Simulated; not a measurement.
Entries from a set of simulations; values are calculated unless marked as measured.

### Work function of Mo(111): what the settings cost and change

The cell holds 11 atoms: 11 Mo. Its edges and angles: a = 4.455 Å, b = 4.455 Å, c = 27.093 Å, α = 90.0°, β = 90.0°, γ = 60.0°. Vacuum lies along c.

```xyz
11
Lattice="4.4548 0.0000 0.0000 2.2274 3.8579 0.0000 0.0000 0.0000 27.0933" Properties=species:S:1:pos:R:3
Mo    4.4548    2.5720    9.0000
Mo    0.0000    0.0000    9.9093
Mo    2.2274    1.2860   10.8187
Mo    4.4548    2.5720   11.7280
Mo    0.0000    0.0000   12.6373
Mo    2.2274    1.2860   13.5466
Mo    4.4548    2.5720   14.4560
Mo    0.0000    0.0000   15.3653
Mo    2.2274    1.2860   16.2746
Mo    4.4548    2.5720   17.1839
Mo    0.0000    0.0000   18.0933
```

- method: plane-wave DFT, PBE, built-in PAW (and 8 further levels or steps)
- program: unnamed code
- settings of one run: metal Mo, face 111, setting PBE, built-in PAW (420 eV)
- cost: 11 runs, 49 min in all on 4 threads of Arm Neoverse N1, shared host (the runs of this entry)
- notes: The program’s warnings: xc potential rough in thin density. The ladder’s slabs use the tabulated experimental lattice constant (two decimals; a low-temperature value for the alkali metals).
- work function, PBE, built-in PAW (420 eV): 3.710 eV
- work function, LDA, built-in PAW (420 eV): 4.009 eV
- work function, RPBE, built-in PAW (420 eV): 3.550 eV
- work function, r2SCAN, built-in PAW (500 eV): 3.694 eV
- work function, LDA, norm-conserving (1088 eV): 4.011 eV
- work function, PBE, all layers relaxed: 3.964 eV
- work function, PBE with spin-orbit coupling (420 eV): 3.714 eV

PBE on the default files gives 3.71 eV, and the settings tried spread the value from 3.55 to 4.01 eV. At one geometry LDA lies 0.30 eV above PBE.

[Logs are printed without paths, hosts, clocks, repeated set-up lines and the standing remarks that a program may print on its own settings, such as how far it seeks lower states.]

[Hosts, paths, dates, database ids (printed as entryN), source tags and the programs' standing remarks are cut or masked in the printed files.]

[Maps of the electrostatic potential energy from the program leave out the sawtooth potential of an applied field or a dipole correction, so their vacuum need not be flat; planar profiles and work functions include it.]
